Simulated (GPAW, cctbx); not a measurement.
# ZrAl3: deformation density and structure factors from DFT

Aim: compute the bonding part of the density of ZrAl3, find which reflections carry it, and see how it biases an ordinary refinement.

The structure was built from the Cu3Au structure type, with a starting volume within about 10 % of a database entry's, and then relaxed; it need not be the stable form. All numbers below are calculated.

## Step 1: Relax the structure

The density hangs on the geometry, so cell and atoms are relaxed first, with the symmetry held. The cutoff is set higher than for the density because stress converges slowly with plane waves.

Settings: GPAW 26.7.0, PBE, 570 eV, 5×5×5 k-points, Fermi–Dirac width 0.1 eV, BFGS to 0.03 eV/Å.

```text
cell
1.0
     4.118905167    0.000000000    0.000000000
     0.000000000    4.118905167    0.000000000
     0.000000000    0.000000000    4.118905167
Zr Al
1 3
Direct
0.000000000 0.000000000 0.000000000
0.000000000 0.500000000 0.500000000
0.500000000 0.000000000 0.500000000
0.500000000 0.500000000 0.000000000
```

```console
$ OMP_NUM_THREADS=1 mpirun -n 4 gpaw python run.py > gpaw.log
```

```text
BFGS:    0      -20.524465        0.088275
BFGS:    1      -20.524779        0.078007
BFGS:    2      -20.525646        0.001267
cell  4.1078 4.1078 4.1078  90.00 90.00 90.00
volume 69.313 A^3, largest force 0.000 eV/A, largest stress 0.01 GPa
```

After 2 steps the volume has changed by -0.8 % and the energy by -0.001 eV; the largest stress left is 0.01 GPa. It took 16 s on 4 cores of Arm Neoverse N1 (shared host), peak memory 0.69 GiB.

Relaxed structure: Pm-3m (no. 221), a = 4.1078 Å, b = 4.1078 Å, c = 4.1078 Å, α = 90.00°, β = 90.00°, γ = 90.00°.

| atom | mult. | x | y | z |
| --- | --- | --- | --- | --- |
| Zr1 | 1 | 0 | 0 | 0 |
| Al1 | 3 | 0 | 1/2 | 1/2 |

## Step 2: The all-electron density

X-rays see the whole electron density, so the PAW density is rebuilt with its core regions. Subtracting spherical free atoms from the same code cancels the cores and leaves the deformation density Δρ, the part due to bonding.

Settings: PBE, 450 eV, 6×6×6 k-points, Fermi–Dirac width 0.1 eV; primitive cell of 4 atoms.

```console
$ OMP_NUM_THREADS=1 mpirun -n 4 gpaw python run.py > gpaw.log
```

```text
|iter:   1|       0s |  -20.562119 | +0.04 |       |
|iter:   2|       0s |  -20.557451 | -1.60 | -1.13 |
|iter:   3|       1s |  -20.472314 | -1.55 | -1.15 |
...
|iter:   7|       3s |  -20.469371c| -5.65 | -3.36 |
|iter:   8|       3s |  -20.469370c| -6.78 | -3.93 |
|iter:   9|       3s |  -20.469370c| -7.87c| -4.85c|
```

```text
grid (42, 42, 42)  electrons 79.000  moved by bonding 0.677 e
deformation density beyond 0.5 A of the nuclei: max 0.050, min -0.117 e/A^3
atom        x       y       z   Voronoi charge  moment
Zr1    0.0000  0.0000  0.0000      0.024       0.00
Al2    0.0000  0.5000  0.5000     -0.008       0.00
Al3    0.5000  0.0000  0.5000     -0.008       0.00
Al4    0.5000  0.5000  0.0000     -0.008       0.00
mean inner potential of superposed free atoms 20.177 V
total magnetic moment 0.000 muB
```

Deformation density in a plane through the shortest contact of the Zr atom at the origin, in 0.01 e/Å³ (clipped at ±99); x from -1.6 to 4.5 Å, y from 2.4 down to -2.4 Å:

```text
  0   1  -2  -4  -4  -4  -1   1  -1  -5  -9  -3 -10  -5  -1   1
  0   2   1  -1  -2  -1   1   1  -1  -4  -4   1  -3  -4  -1   1
  1   1   1   1   1   1   1   1   1   0   0   1   0   0   1   1
  1   0  -1  -1   0  -1  -1   0   1   1   1   1   1   1   1   1
  1  -1  -5  -4   2  -5  -5  -1   1   1  -2  -3  -2   0   1   0
  1  -1  -4 -12   . -11  -4   0   1  -2  -5   .  -4  -2   1   0
  1   0   2   .   .   .   2   1   1  -3   .   .   .  -3   1   1
  1  -1  -4 -12   . -11  -4   0   1  -2  -5   .  -4  -2   1   0
  1  -1  -5  -4   2  -5  -5  -1   1   1  -2  -3  -2   0   1   0
  1   0  -1  -1   0  -1  -1   0   1   1   1   1   1   1   1   1
  1   1   1   1   1   1   1   1   1   0   0   1   0   0   1   1
  0   2   1  -1  -2  -1   1   1  -1  -4  -4   1  -3  -4  -1   1
  0   1  -2  -4  -4  -4  -1   1  -1  -5  -9  -3 -10  -5  -1   1
```

Atoms in or within 0.15 Å of the plane: Zr (0.0, 0.0), Al (2.9, 0.0) Å. Dots mark points within about 0.45 Å of a nucleus; large values next to them are atomic features.

Hardly any net charge crosses the Voronoi midplanes, which need not mean no transfer: free-atom tails already reach into the neighbours' cells. Along the shortest contact from the Zr atom at the map's origin, Zr–Al at 2.90 Å, Δρ is +0.01 e/Å³ at the midpoint: little piles up between the atoms, as is usual in a metallic crystal, which this run finds. At the midpoints of other shortest contacts it is +0.02 (Al–Al, 2.90 Å) e/Å³. Point values carry grid noise of about 0.01 e/Å³. The run needed 9 iterations, 10 s.

## Step 3: Structure factors

The Fourier components of Δρ, added to those of the free atoms, give the static X-ray structure factors; the Mott–Bethe relation turns them into the Fourier components V of the potential that fast electrons feel.

```text
static structure factors of the conventional cell: F in electrons, V (Mott-Bethe) in volts
   h  k  l      d  |F| table  |F| free   |F| DFT   change   |V| free  |V| DFT  change %
   0  1  0  4.1078    24.501    24.513    24.626    0.114     2.775    2.649     -4.6
   0  1  1  2.9047    23.029    23.012    22.948   -0.064     2.225    2.261      1.6
   1  1  1  2.3716    57.867    57.847    57.570   -0.277     7.868    7.971      1.3
   0  2  0  2.0539    55.092    55.041    54.656   -0.385     6.684    6.791      1.6
   0  2  1  1.8371    20.041    20.037    20.076    0.039     1.554    1.545     -0.6
   1  2  1  1.6770    19.286    19.306    19.384    0.078     1.431    1.416     -1.0
   0  2  2  1.4523    47.572    47.537    47.621    0.085     4.388    4.377     -0.3
   1  2  2  1.3693    17.560    17.623    17.618   -0.005     1.163    1.163      0.1
   0  3  0  1.3693    17.560    17.623    17.529   -0.094     1.163    1.174      1.0
   0  3  1  1.2990    17.126    17.191    17.117   -0.074     1.094    1.103      0.8
   1  3  1  1.2385    43.652    43.621    43.674    0.053     3.589    3.583     -0.1
   2  2  2  1.1858    42.532    42.498    42.626    0.128     3.394    3.382     -0.4
   0  3  2  1.1393    16.111    16.161    16.132   -0.029     0.930    0.933      0.3
   1  3  2  1.0979    15.844    15.885    15.869   -0.015     0.886    0.887      0.1
```

The largest X-ray change is -0.39 e on 020, 0.7 % of |F|. For electrons V goes as (Z − F)/g², so a change of F counts against Z − F, which is small at low angle and wherever the atoms' terms cancel: |V| of 010 moves by -4.6 % (2.77 to 2.65 V) against +0.5 % in |F|. The last three rows still change by up to 0.13 e, so the effect has not died out in this range. The tabulated Hartree–Fock atoms differ from the free DFT atoms by up to 0.06 e, so the choice of reference atom matters too.

## Step 4: How cheap can the run be?

Cutoff and k-mesh: one is changed at a time, to find what the result needs.

| run | ΔF 020 (e) | ΔF 111 (e) | ΔF 222 (e) | q(Al) (e) | moved (e) | time |
| --- | --- | --- | --- | --- | --- | --- |
| 450 eV 6×6×6 | -0.385 | -0.277 | +0.128 | -0.008 | 0.677 | 10 s |
| 250 eV 6×6×6 | -0.387 | -0.279 | +0.130 | -0.009 | 0.673 | 9.9 s |
| 350 eV 6×6×6 | -0.385 | -0.277 | +0.128 | -0.008 | 0.675 | 17 s |
| 750 eV 6×6×6 | -0.385 | -0.277 | +0.128 | -0.008 | 0.680 | 24 s |
| 450 eV 2×2×2 | -0.432 | -0.129 | +0.139 | -0.005 | 0.707 | 8.8 s |
| 450 eV 3×3×3 | -0.355 | -0.300 | +0.114 | -0.008 | 0.640 | 9.2 s |

Within 0.01 e of the base on all three: 250 eV 6×6×6, 350 eV 6×6×6 and 750 eV 6×6×6. The largest error, 0.148 e, comes with 450 eV 2×2×2. Times are from shared hosts.

## Step 5: Refining ordinary atoms against data with bonding

Routine crystallography fits spherical atoms. To see the bias, intensities are simulated from tabulated atoms plus the DFT change ΔF, so that bonding alone can misfit (2324 reflections of the full sphere, merged to the counts below, to 0.5 Å, 1 % proportional noise plus counting noise, assumed isotropic U as listed, Δρ smeared by the mean U) and refined with cctbx over different ranges.

```csv
range,data,R1,GooF,U Zr1 (true 0.0063),U Al1 (true 0.0091),largest shift (Å),"Δρ max, min (e/Å³)"
all data,86,0.0026,1.22,0.0063,0.0091,0.0000,"0.13, -0.13"
"low resolution, d > 0.84",23,0.0030,1.65,0.0063,0.0090,0.0000,"0.06, -0.06"
"high order, d < 0.75",54,0.0020,0.94,0.0063,0.0091,0.0000,"0.08, -0.06"
"occupancies free, d > 0.7",38,0.0028,1.49,0.0063,0.0090,0.0000,"0.07, -0.08"
```

With all data GooF is 1.22, diluted by the many high-angle data; the misfit shows at low resolution; the top residual peak, near noise level, lies 1.77 Å from Al and 1.77 Å from Al. No U is off by more than 3 s.u. at low resolution. Symmetry fixes every coordinate, so the shifts are zero by construction. With Zr1 held at 1 and the scale free, the other occupancies refine to Al1 0.998(0.003), within three s.u. of full.

## Step 6: Answer

Bonding moves 0.68 e in the primitive cell of ZrAl3 and changes the structure factors of the conventional cell in the table above by at most 0.39 e (020, 0.7 %). The shortest bond, Zr–Al, has Δρ = +0.01 e/Å³ at its midpoint, with no localised bond charge. Within 0.01 e of the base on all three: 250 eV 6×6×6, 350 eV 6×6×6 and 750 eV 6×6×6. The largest error, 0.148 e, comes with 450 eV 2×2×2. With all data GooF is 1.22, diluted by the many high-angle data. Limits: static density, frozen cores, no spin–orbit coupling.

[Outputs are excerpts: Python notices, other lines and further rows are left out; steps that failed or that the build refused (PBEsol, TPSS) are not shown.]

[Logs are printed without paths, hosts, clocks, repeated set-up lines and the standing remarks that a program may print on its own settings, such as how far it seeks lower states.]
